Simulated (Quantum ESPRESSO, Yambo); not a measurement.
An input for Yambo 5.3.0 (Te2Mo (2H monolayer)):

```
HF_and_locXC
gw0
dyson
ppa
em1d
rim_cut
rim_w
RandQpts= 3000000
RandGvec= 200 RL
CUTGeo= "slab z"
RandGvecW= 9 RL
EXXRLvcs= 88 Ry
VXCRLvcs= 352 Ry
Chimod= "HARTREE"
% BndsRnXp
 1 | 146 |
%
NGsBlkXp= 8 Ry
% LongDrXp
 1 | 1 | 0 |
%
% GbndRnge
 1 | 146 |
%
DysSolver= "n"
ExtendOut
PPAPntXp= 27.21138 eV
% QPkrange
 7 | 7 | 30 | 33 |
 1 | 1 | 30 | 33 |
%
```

```sh
OMP_NUM_THREADS=1 mpirun -n 4 yambo -F gw6.in -J gw6,gw2_W -C gw6 > gw6.log
```

The stored states that it reads are on a 6×6×1 mesh. The cell holds 3 atoms: 1 Mo and 2 Te. Its edges and angles: a = 3.560 Å, b = 3.560 Å, c = 17.000 Å, α = 90.0°, β = 90.0°, γ = 120.0°. Vacuum lies along c.

Question: Estimate wall time and host memory on 4 MPI ranks of Intel Xeon Platinum 8259CL at 2.50GHz (Skylake/Cascade Lake), shared host.

It took 4.4 min; on shared hardware allow 2.2 min to 8.7 min. Peak host memory was 4.1 GiB.

The screening grows as filled bands × empty bands × pairs of k points, times the square of the screening basis for the matrix.

[Paths, hosts, dates, memory and timing lines, banners, echoed tables and standing remarks are left out of the program output.]

[Logs are printed without paths, hosts, clocks, repeated set-up lines and the standing remarks that a program may print on its own settings, such as how far it seeks lower states.]

[Runs of the session that timed out or met a known fault of the program may be left out.]

[Hosts, paths, dates, database ids (printed as entryN), source tags and the programs' standing remarks are cut or masked in the printed files.]

[This study's Quantum ESPRESSO runs used version 7.5.]
